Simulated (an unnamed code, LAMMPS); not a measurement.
# How settings change the result for glassy 87SiO2-4ZnO-4SrO-4Na2O (mol %) (67 atoms), part 2 of 3

One fixed geometry of glassy 87SiO2-4ZnO-4SrO-4Na2O (mol %) (67 atoms) is solved on a ladder of settings. A setting counts as converged where the r.m.s. difference of forces stays under 1 % of the r.m.s. force.

unnamed code; Kohn-Sham DFT, PBE, PAW (set soft_2), plane waves.

The cell: 20 Si, 1 Zn, 1 Sr, 2 Na and 43 O. The quench rate of 50 K/ps is many orders above laboratory rates. The starting topology of bonds comes from the classical model. Sampling is at Γ alone, for a cell whose shortest periodic width is 10 Å.

So far. Step 4 (Cutoff 300 eV): Forces differ from the reference by 22 meV/Å r.m.s., 1.7 % of their size, over a tolerance of 1 %; the energy by +292 meV/atom and the gap by -0.031 eV. The setting is coarser than the default on purpose.

### Step 5. Accuracy high

The program's preset is set to high. The cutoff stays at 420 eV, so this doesn't test the plane-wave basis.

input.yaml reads:

```yaml
crystal:
  lattice:
    - [9.86975, 0.0, 0.0]
    - [0.0, 9.86975, 0.0]
    - [0.0, 0.0, 9.86975]
  atoms:
    [... the 67 atom lines of step 3 ...]
kpoints:
  mp_grid: { grid: [1, 1, 1] }
hamiltonian:
  xc: pbe
scf:
  occupations: { method: fermi_dirac, width: 0.025 }
output:
  forces: true
  stress: true
  populations: true
  dos:
    method: { smearing: { sigma: 0.15 } }
    de: 0.1
    projected: { site_lists: { Na: [Na], O: [O], Si: [Si], Sr: [Sr], Zn: [Zn] } }
  eigenvalues: true
accuracy: high
```

Run with:

```bash
$ dft run input.yaml --threads 4 --pin off --max-ram 8192MiB --backend cpu --events-out ev --progress --plain --runs-dir out
```

Output:

```text
[...]
Crystal: 67 atoms, lattice volume = 961.432 Å³
Basis set: ecut = 420 eV, 18853 PW (Γ), exchange–correlation on 150×150×150 points (8 copies of the dense FFT grid, shifted against one another)
Bands: 256, of which v1, the nominal top of the filled ones, is band 189 counted from 1 (188 counted from 0)
Symmetry: 1 space group operations
[...]
k-points: 1
[...]
SCF iter   1: F=—  HF=-47017.130865 eV  |F-HF|=—  |Δ(HF+E_count)|=         —  Δρ=2.11e-3  dr2=5.54e-2  ethr=1.77e-3  ⟨swp⟩=8.0  Hψ=1370  notcnv=0  defer=21
[...]
SCF iter  11: F=—  HF=-47017.126395 eV  |F-HF|=—  |Δ(HF+E_count)|=   5.35e-9  Δρ=4.08e-7  dr2=1.73e-9  ethr=3.24e-12  ⟨swp⟩=2.0  Hψ=338  notcnv=0
SCF iter  12: F=-47017.126395 eV  HF=-47017.126395 eV  |F-HF|=5.09e-11  |Δ(HF+E_count)|=  5.53e-10  Δρ=1.69e-7  dr2=2.73e-10  ethr=1.00e-12  ⟨swp⟩=5.0  Hψ=926  notcnv=0
SCF 1 converged in 12 iterations: F = -47017.126395 eV  dr2 = 2.73e-10
[...]
SCF converged after 12 iterations
Free energy (F): -47017.126395 eV
[...]
Internal energy: -47017.126395 eV  (E = F + TS)
E sigma→0 (E₀):  -47017.126395 eV
Fermi energy:    5.311663 eV
[...]
Σ components = -47017.126395   (vs F -47017.126395, Δ=0.00e0)
--- Forces (eV/Å), atoms counted from 1 ---
  atom   1  Si    -0.85194542     0.05756815    -1.00062078
  atom   2  Si    -1.54134114     2.40172880     0.10807385
  atom   3  Si    -1.13889016    -1.09491149    -1.32607021
  atom   4  Si    -0.80863135     0.06522628    -2.25295299
[...]
atom  67  O      0.19820977    -1.75926480     0.07747958
  max |Σ_I F_I| component: 2.34e-5 eV/Å
--- Stress (GPa, compression-positive) ---
        4.478376      -0.238178       0.192139
       -0.238179       9.441865       1.107258
        0.192142       1.107258       4.966445
  P = ⅓ Tr σ = 6.2956 GPa (62.956 kbar)
--- Band table (eV) ---
[...]
--- Löwdin populations: 67 sites ---
  site symbol       q [e]
     0     Si      2.1925
     1     Si      2.2514
     2     Si      2.1899
[...]
66      O      6.7984
  spilling = 0.012640 (of n_electrons = 378.000000)
```

The job ended after 13 s (4 threads of Arm Neoverse V1, shared host; peak memory 1.2 GiB; 49 s of CPU time).

Forces differ from the reference by 0.015 meV/Å r.m.s., 0.0012 % of their size, well within a tolerance of 1 %.

### Step 6. Functional r2SCAN (500 eV)

The meta-GGA r2SCAN uses the kinetic energy density as well as the density and its gradient. Besides, the cutoff goes from 420 to 500 eV.

This step: Kohn-Sham DFT, r2SCAN, PAW (set soft_2), plane waves (unnamed code).

Changes to input.yaml since step 5:

```diff
@@ -10,3 +10,3 @@
 hamiltonian:
-  xc: pbe
+  xc: r2scan
 scf:
@@ -22,2 +22 @@
   eigenvalues: true
-accuracy: high
```

Output:

```text
[...]
Crystal: 67 atoms, lattice volume = 961.432 Å³
Basis set: ecut = 500 eV, 24303 PW (Γ), exchange–correlation on 288×288×288 points (64 copies of the dense FFT grid, shifted against one another)
Bands: 256, of which v1, the nominal top of the filled ones, is band 189 counted from 1 (188 counted from 0)
Symmetry: 1 space group operations
[...]
k-points: 1
[...]
SCF iter   1: F=—  HF=-47162.201792 eV  |F-HF|=—  |Δ(HF+E_count)|=         —  Δρ=8.01e-3  dr2=5.77e-1  dr2_τ=5.67e0  ethr=1.77e-3  ⟨swp⟩=8.0  Hψ=1367  notcnv=0  defer=23
[...]
SCF iter   9: F=—  HF=-47164.012530 eV  |F-HF|=—  |Δ(HF+E_count)|=   1.15e-6  Δρ=3.32e-6  dr2=1.42e-7  dr2_τ=9.62e-9  ethr=3.92e-10  ⟨swp⟩=2.0  Hψ=342  notcnv=0  defer=60
SCF iter  10: F=-47164.012531 eV  HF=-47164.012531 eV  |F-HF|=8.01e-9  |Δ(HF+E_count)|=   2.57e-7  Δρ=2.81e-6  dr2=6.17e-8  dr2_τ=8.10e-9  ethr=2.65e-11  ⟨swp⟩=17.0  Hψ=1817  notcnv=0
SCF 1 converged in 10 iterations: F = -47164.012531 eV  dr2 = 6.17e-8
[...]
SCF converged after 10 iterations
Free energy (F): -47164.012531 eV
[...]
Internal energy: -47164.012531 eV  (E = F + TS)
E sigma→0 (E₀):  -47164.012531 eV
Fermi energy:    5.241902 eV
[...]
Σ components = -47164.012531   (vs F -47164.012531, Δ=0.00e0)
--- Forces (eV/Å), atoms counted from 1 ---
  atom   1  Si    -0.78189713     0.00883186    -0.95083436
  atom   2  Si    -1.66811007     2.57058136     0.12614952
  atom   3  Si    -1.12563338    -1.10380759    -1.38731003
  atom   4  Si    -0.90947198     0.02312885    -2.42519990
[...]
atom  67  O      0.14768371    -1.66910693     0.07933675
  max |Σ_I F_I| component: 2.69e-5 eV/Å
--- Stress (GPa, compression-positive) ---
       -0.206135      -0.295983       0.200730
       -0.295979       5.348627       1.080305
        0.200727       1.080305       0.397233
  P = ⅓ Tr σ = 1.8466 GPa (18.466 kbar)
--- Band table (eV) ---
[...]
--- Löwdin populations: 67 sites ---
  site symbol       q [e]
     0     Si      2.1264
     1     Si      2.1829
     2     Si      2.1243
[...]
66      O      6.8324
  spilling = 0.012559 (of n_electrons = 378.000000)
```

The job ended after 30 s (4 threads; peak memory 2.3 GiB; 2 min of CPU time).

Forces differ from the reference by 131 meV/Å r.m.s., 10 % of their size; the pressure by -4.4 GPa and the gap by +0.53 eV. It took 30 s and 10 cycles; the reference's time can't be set against it, since the two runs asked for unlike analyses.

### Step 7. Functional HSE06

HSE06 mixes in a quarter of exact exchange at short range, which counters self-interaction, at a higher cost.

This step: Kohn-Sham DFT, HSE06, PAW (set soft_2), plane waves (unnamed code).

Changes to input.yaml since step 6:

```diff
@@ -10,3 +10,3 @@
 hamiltonian:
-  xc: r2scan
+  xc: hse06
 scf:
@@ -18,3 +18,3 @@
   dos:
-    method: { smearing: { sigma: 0.15 } }
+    method: { smearing: { sigma: 0.1 } }
     de: 0.1
```

Output:

```text
Warning: output.stress: scf.convergence.dr2_threshold = 1e-7 eV (the SCF's general default) is looser than the 1.6e-9 eV advised for a printed stress (1e-10 eV for each atom of the cell: 67, of which 16 are counted). What an SCF threshold leaves in a stress goes as its square root, and in the free energy as the threshold itself, and one threshold admits the most on a small cell: [...]
Warning: output.stress: scf.exx.energy_threshold = 1e-6 eV is looser than the 1.6e-7 eV advised for a stress under a hybrid functional (1e-8 eV for each atom of the cell: 67, of which 16 are counted). Every SCF of the exchange loop can meet its threshold on dr2 while the loop round them stops early: [...]
exact exchange: scf.exx.singularity resolves to wigner_seitz, which cuts the screened interaction at the faces of the exchange supercell's Wigner-Seitz cell, so that each pair interacts once, at the shortest of its separations (the periodic images that this leaves out come, [...]
[...]
Crystal: 67 atoms, lattice volume = 961.432 Å³
Basis set: ecut = 420 eV, 18853 PW (Γ), exchange–correlation on 144×144×144 points (8 copies of the dense FFT grid, shifted against one another)
Bands: 256, of which v1, the nominal top of the filled ones, is band 189 counted from 1 (188 counted from 0)
Symmetry: 1 space group operations
[...]
k-points: 1
[...]
SCF iter   1: F=—  HF=-47017.099919 eV  |F-HF|=—  |Δ(HF+E_count)|=         —  Δρ=2.18e-3  dr2=5.76e-2  ethr=1.77e-3  ⟨swp⟩=13.0  Hψ=1607  notcnv=0
[...]
SCF iter   4: F=-47017.117862 eV  HF=-47017.117718 eV  |F-HF|=1.44e-4  |Δ(HF+E_count)|=   1.67e-3  Δρ=2.88e-4  dr2=4.65e-4  ethr=5.33e-7  ⟨swp⟩=5.0  Hψ=586  notcnv=0  defer=2
SCF 1 stopped early in 4 iterations: F = -47017.117862 eV  dr2 = 4.65e-4
[...]
Exchange kernel: α = 0.2500, screened, ω = 0.2079 Å⁻¹, Wigner–Seitz truncation, v(0) = 899.3375 eV·Å³, q-mesh 1×1×1, nearest image of the exchange supercell L = 9.87 Å, pair-density grid 48×48×48, without the augmentation charges, whose exchange is taken in its separable form (sized by the pseudopotential files, 72×72×72 at the most)
Frozen-core exchange: fock
SCF iter   1: F=—  HF=-47026.803480 eV  |F-HF|=—  |Δ(HF+E_count)|=         —  Δρ=7.76e-3  dr2=4.34e-1  ethr=1.23e-6  ⟨swp⟩=14.0  Hψ=1405  notcnv=0
[...]
iter 7 solved again at ethr=8.15e-10 eV; its pass at ethr=4.84e-8 eV (dr2=3.08e-6 eV) is discarded
SCF iter   7: F=-47026.764228 eV  HF=-47026.764226 eV  |F-HF|=1.57e-6  |Δ(HF+E_count)|=   5.32e-5  Δρ=2.71e-5  dr2=5.09e-6  ethr=8.15e-10  ⟨swp⟩=8.0  Hψ=1257  notcnv=0  defer=2
SCF 2 stopped early in 7 iterations: F = -47026.764228 eV  dr2 = 5.09e-6
  Residual-converged pass: ⟨swp⟩=3.0  Hψ=624  notcnv=0  max |occ|·‖R‖ = 4.2e-6 eV (tolerance 6.7e-6 eV)  dr2=5.11e-6  dr2_onsite=8.62e-7  max |Δocc| = 0.0e0
hybrid outer 1: dexx = +1.352e-1 eV, tail = 1.38e-4 eV
[...]
Frozen-core exchange: fock
SCF iter   1: F=—  HF=-47026.762485 eV  |F-HF|=—  |Δ(HF+E_count)|=         —  Δρ=3.30e-5  dr2=5.51e-6  ethr=1.82e-7  ⟨swp⟩=16.0  Hψ=775  notcnv=0
[...]
SCF iter   5: F=-47026.762485 eV  HF=-47026.762485 eV  |F-HF|=1.30e-9  |Δ(HF+E_count)|=   5.11e-9  Δρ=4.85e-7  dr2=5.32e-9  ethr=3.36e-12  ⟨swp⟩=7.0  Hψ=606  notcnv=0  defer=1
SCF 3 converged in 5 iterations: F = -47026.762485 eV  dr2 = 5.32e-9
[...]
hybrid outer 2: dexx = +1.688e-6 eV, tail = 3.01e-8 eV, Δε = 2.36e-3 eV (about 3.87e-5 eV left of the loop's levels), ΔF = 5.45e-3 eV/Å (tail 4.34e-4)
hybrid SCF converged: 2 outer / 12 inner (+4 warm-up), last move |dexx| = 1.69e-6 eV, tail = 3.01e-8 eV
Stability not checked: this state was not tested for a lower state beside it, because the functional holds exact exchange (a hybrid, or Hartree-Fock), whose exchange loop this test does not read (fock_operator; see scf.lower_state_search)
Free energy (F): -47026.762486 eV
Frozen-core exchange: fock
[...]
Internal energy: -47026.762486 eV  (E = F + TS)
E sigma→0 (E₀):  -47026.762486 eV
Fermi energy:    4.936758 eV
[...]
Σ components = -47026.762486   (vs F -47026.762486, Δ=-7.28e-12)
--- Forces (eV/Å), atoms counted from 1 ---
  atom   1  Si    -0.77492840    -0.00155158    -0.98157391
  atom   2  Si    -1.71887691     2.60267417     0.14945145
  atom   3  Si    -1.09250188    -1.10638453    -1.42057713
  atom   4  Si    -0.91705052     0.00578434    -2.45896227
[...]
atom  67  O      0.18477271    -1.65443743     0.05045705
  max |Σ_I F_I| component: 3.27e-4 eV/Å
--- Stress (GPa, compression-positive) ---
       -0.216631      -0.254592       0.155561
       -0.254593       5.414595       1.083944
        0.155564       1.083943       0.412362
  P = ⅓ Tr σ = 1.8701 GPa (18.701 kbar)
--- Band table (eV) ---
[...]
--- Löwdin populations: 67 sites ---
  site symbol       q [e]
     0     Si      2.1310
     1     Si      2.1864
     2     Si      2.1287
[...]
66      O      6.8296
  spilling = 0.012710 (of n_electrons = 378.000000)
```

Elapsed: 2.1 min, on 4 threads; peak memory 2.3 GiB; 8.1 min of CPU time.

The program notes that the exchange threshold is loose for the stress and the SCF threshold is loose for the stress.

Forces differ from the reference by 163 meV/Å r.m.s., 13 % of their size; the pressure by -4.4 GPa and the gap by +1.6 eV. It took 2.1 min and 16 cycles; the reference's time can't be set against it, since the two runs asked for unlike analyses.

The run gave:

```yaml
free_energy: -47026.7625 eV
free_energy_per_atom: -701.8920 eV/atom
scf_cycles: 16
pressure: 1.87 GPa
r_m_s_force_component: 1.253 eV/Å
longest_force: 5.208 eV/Å
fermi_energy: 4.937 eV
spacing_of_highest_filled_and_lowest_empty_level: 4.678 eV
spilling_of_the_projection: 0.01271
```

Length of the force by element:

| element | coordination | atoms | mean length of the force (eV/Å) | spread | least | most |
| --- | --- | --- | --- | --- | --- | --- |
| Na | all | 2 | 0.492 | 0.187 | 0.305 | 0.680 |
| O | all | 43 | 1.69 | 0.846 | 0.497 | 3.66 |
| Si | all | 20 | 2.67 | 0.923 | 1.25 | 5.21 |
| Sr | all | 1 | 0.364 | 0 | 0.364 | 0.364 |
| Zn | all | 1 | 0.933 | 0 | 0.933 | 0.933 |

Löwdin charges by element (they lack the spilled electrons, 0.072 e an atom on average):

| element | coordination | atoms | mean charge (e) | spread | least | most |
| --- | --- | --- | --- | --- | --- | --- |
| Na | all | 2 | 0.833 | 0.0176 | 0.816 | 0.851 |
| O | all | 43 | -0.859 | 0.068 | -1.05 | -0.808 |
| Si | all | 20 | 1.84 | 0.0338 | 1.77 | 1.88 |
| Sr | all | 1 | 1.84 | 0 | 1.84 | 1.84 |
| Zn | all | 1 | 1.53 | 0 | 1.53 | 1.53 |

Density of states as counts of states in windows of 1 eV (from the Fermi level), total and the larger projections:

| from (eV) | to (eV) | total | O p | Si p | Zn d |
| --- | --- | --- | --- | --- | --- |
| -10 | -9 | 24.6 | 17.3 | 4.1 | 2.6 |
| -9 | -8 | 20.1 | 12.5 | 1.3 | 5.2 |
| -8 | -7 | 39.0 | 33.4 | 2.2 | 1.0 |
| -7 | -6 | 43.3 | 39.8 | 1.5 | 0.3 |
| -6 | -5 | 41.5 | 39.0 | 1.0 | 0.3 |
| -5 | -4 | 30.5 | 29.0 | 0.5 | 0.2 |
| -4 | -3 | 11.4 | 10.6 | 0.2 | 0.2 |
| -3 | -2 | 4.0 | 3.8 | 0.1 | 0.0 |
| -2 | 2 | 0.0 | 0.0 | 0.0 | 0.0 |
| 2 | 3 | 2.0 | 0.0 | 0.1 | 0.0 |
| 3 | 4 | 2.7 | 0.1 | 0.5 | 0.0 |
| 4 | 5 | 13.2 | 0.8 | 3.0 | 0.0 |

Between -26 and -10 eV lie 145 more states.

The stored curve holds about 359 of the 378 electrons; the rest, give or take the few that broadening carries across the Fermi level, lie in deeper levels below its range.

The levels nearest the highest filled one (over half full), pooled over k-points and spins:

| level less the highest filled one (eV) | occupation |
| --- | --- |
| -1.29 | 2 |
| -1.04 | 2 |
| -0.919 | 2 |
| -0.780 | 2 |
| -0.189 | 2 |
| 0 | 2 |
| 4.68 | 0 |
| 6.09 | 0 |
| 6.41 | 0 |
| 6.58 | 0 |
| 6.70 | 0 |
| 6.77 | 0 |

### Step 8. Functional LDA

LDA has no gradient correction and tends to overbind.

This step: Kohn-Sham DFT, LDA, PAW (set soft_2), plane waves (unnamed code).

Changes to input.yaml since step 7:

```diff
@@ -10,3 +10,3 @@
 hamiltonian:
-  xc: hse06
+  xc: lda
 scf:
@@ -18,3 +18,3 @@
   dos:
-    method: { smearing: { sigma: 0.1 } }
+    method: { smearing: { sigma: 0.08 } }
     de: 0.1
```

Output:

```text
[...]
Crystal: 67 atoms, lattice volume = 961.432 Å³
Basis set: ecut = 420 eV, 18853 PW (Γ)
Bands: 256, of which v1, the nominal top of the filled ones, is band 189 counted from 1 (188 counted from 0)
Symmetry: 1 space group operations
[...]
k-points: 1
[...]
SCF iter   1: F=—  HF=-45742.255968 eV  |F-HF|=—  |Δ(HF+E_count)|=         —  Δρ=1.30e-2  dr2=1.46e0  ethr=1.77e-3  ⟨swp⟩=7.0  Hψ=1334  notcnv=0  defer=18
[...]
SCF iter   9: F=—  HF=-45741.823544 eV  |F-HF|=—  |Δ(HF+E_count)|=   2.33e-6  Δρ=6.56e-6  dr2=4.20e-7  ethr=3.63e-10  ⟨swp⟩=2.0  Hψ=381  notcnv=0  defer=60
SCF iter  10: F=-45741.823544 eV  HF=-45741.823544 eV  |F-HF|=3.83e-8  |Δ(HF+E_count)|=   2.33e-7  Δρ=2.78e-6  dr2=7.80e-8  ethr=2.65e-11  ⟨swp⟩=14.0  Hψ=1588  notcnv=0
SCF 1 converged in 10 iterations: F = -45741.823544 eV  dr2 = 7.80e-8
[...]
SCF converged after 10 iterations
Free energy (F): -45741.823544 eV
[...]
Internal energy: -45741.823544 eV  (E = F + TS)
E sigma→0 (E₀):  -45741.823544 eV
Fermi energy:    4.849070 eV
[...]
Σ components = -45741.823544   (vs F -45741.823544, Δ=0.00e0)
--- Forces (eV/Å), atoms counted from 1 ---
  atom   1  Si    -0.77320008     0.02709588    -0.92300393
  atom   2  Si    -1.59031986     2.45271102     0.07333592
  atom   3  Si    -1.10622730    -1.07748196    -1.33019990
  atom   4  Si    -0.90095839    -0.00021541    -2.29667509
[...]
atom  67  O      0.08565101    -1.52486504     0.07069403
  max |Σ_I F_I| component: 8.62e-5 eV/Å
--- Stress (GPa, compression-positive) ---
       -2.292164      -0.291835       0.215781
       -0.291835       3.186371       1.133126
        0.215781       1.133126      -1.582046
  P = ⅓ Tr σ = -0.2293 GPa (-2.293 kbar)
--- Band table (eV) ---
[...]
--- Löwdin populations: 67 sites ---
  site symbol       q [e]
     0     Si      2.2385
     1     Si      2.2938
     2     Si      2.2357
[...]
66      O      6.7726
  spilling = 0.012945 (of n_electrons = 378.000000)
```

Elapsed: 11 s, on 4 threads; peak memory 1 GiB; 40 s of CPU time.

Forces differ from the reference by 172 meV/Å r.m.s., 13 % of their size; the pressure by -6.5 GPa and the gap by -0.12 eV.

### Step 9. Support functions medium

The cell is solved in localised support functions. Besides, the program derives a nominal cutoff of 464 eV for this run, against the reference's 420.

This step: Kohn-Sham DFT, PBE, PAW (set soft_2), localised support functions (medium) (unnamed code).

input.yaml, the sections that differ from step 8:

```yaml
hamiltonian:
  xc: pbe
scf:
  occupations: { method: fermi_dirac, width: 0.025 }
  eigensolver: { kind: { support_functions: { accuracy: medium } } }
  max_iter: 150
output:
  forces: true
  stress: true
  populations: true
  dos:
    method: { smearing: { sigma: 0.1 } }
    de: 0.1
    projected: { site_lists: { Na: [Na], O: [O], Si: [Si], Sr: [Sr], Zn: [Zn] } }
  eigenvalues: true
# crystal, kpoints: as in step 8
```

Output:

```text
Warning: scf.eigensolver.kind.support_functions: disabling space-group detection — the functions' gradient is summed over unrotated k-points, so no spatial operation reduces the k-mesh or symmetrises the density; time reversal is kept, so that k and −k are solved as one point where they differ and the mesh holds both, and exact exchange and, on two spinor components, a DFT+U term hold to it where the run has them: [...]
Warning: basis.ecutwfc = 464 eV, auto-derived: no grid that the accuracy of the support functions lays serves the files at the lower one that their records recommend; a deck with other species or settings can derive another value
settings of this run that can trade accuracy for cost: scf.eigensolver.kind.support_functions [...]
[...]
Crystal: 67 atoms, lattice volume = 961.432 Å³
Basis set: ecut = 464 eV, 21879 PW (Γ), exchange–correlation on 144×144×144 points (8 copies of the dense FFT grid, shifted against one another)
Bands: 227, of which v1, the nominal top of the filled ones, is band 189 counted from 1 (188 counted from 0)
Symmetry: 1 space group operations
k-points: 1
[...]
SCF iter   1: F=—  HF=-47013.786972 eV  |F-HF|=—  |Δ(HF+E_count)|=         —  Δρ=1.13e-1  dr2=1.26e2  ethr=1.00e-1
[...]
SCF iter  18: F=—  HF=-47017.433386 eV  |F-HF|=—  |Δ(HF+E_count)|=   8.51e-4  Δρ=2.22e-5  dr2=3.01e-6  ethr=4.90e-9  κ⁻¹=4.6e-6(r=7)
SCF iter  19: F=-47017.434126 eV  HF=-47017.434127 eV  |F-HF|=9.68e-7  |Δ(HF+E_count)|=   7.41e-4  Δρ=1.06e-5  dr2=5.26e-7  ethr=7.95e-10
SCF 1 converged in 19 iterations: F = -47017.449204 eV  dr2 = 5.26e-7
[...]
output.dos: on the support functions the solved levels are converged up to 5.334 eV from the Fermi level, so that the curves end at 4.760 eV, below the run's highest bands: a larger scf.n_extra_bands or scf.max_iter (beside forces or a stress its default or more) can extend them
SCF converged after 19 iterations
[...]
Free energy (F): -47017.449204 eV
[...]
Internal energy: -47017.449204 eV  (E = F + TS)
E sigma→0 (E₀):  -47017.449204 eV
Fermi energy:    5.311973 eV
[...]
Σ components = -47017.449204   (vs F -47017.449204, Δ=0.00e0)
--- Forces (eV/Å), atoms counted from 1 ---
  atom   1  Si    -0.85177405     0.05767257    -1.00086375
  atom   2  Si    -1.54118635     2.40164515     0.10800833
  atom   3  Si    -1.13933885    -1.09511946    -1.32641478
  atom   4  Si    -0.80830603     0.06512264    -2.25290360
[...]
atom  67  O      0.19742264    -1.75995320     0.07837419
  max |Σ_I F_I| component: 1.59e-3 eV/Å
--- Stress (GPa, compression-positive) ---
        4.481739      -0.238998       0.191915
       -0.238995       9.450248       1.107641
        0.191924       1.107640       4.970087
  P = ⅓ Tr σ = 6.3007 GPa (63.007 kbar)
--- Band table (eV) ---
[...]
--- Löwdin populations: 67 sites ---
  site symbol       q [e]
     0     Si      2.1930
     1     Si      2.2518
     2     Si      2.1903
[...]
66      O      6.7979
  spilling = 0.012673 (of n_electrons = 378.000000)
[...]
```

Run time: 2.3 min. Hardware: 4 threads; peak memory 2.2 GiB.

The program notes that the band table was not solved further than the SCF left it and it switched symmetry off.

Keys that differ from the reference: support_functions.accuracy = "medium" and scf.max_iter = 150.

Forces differ from the reference by 0.60 meV/Å r.m.s., 0.046 % of their size, well within a tolerance of 1 %; the energy by -4.8 meV/atom. It took 2.3 min and 19 cycles; the reference's time can't be set against it, since the two runs asked for unlike analyses.

(Part 2 of 3 ends here.)

[Logs are printed without paths, hosts, clocks, repeated set-up lines and the standing remarks that a program may print on its own settings, such as how far it seeks lower states.]

[Hosts, paths, dates, database ids (printed as entryN), source tags and the programs' standing remarks are cut or masked in the printed files.]
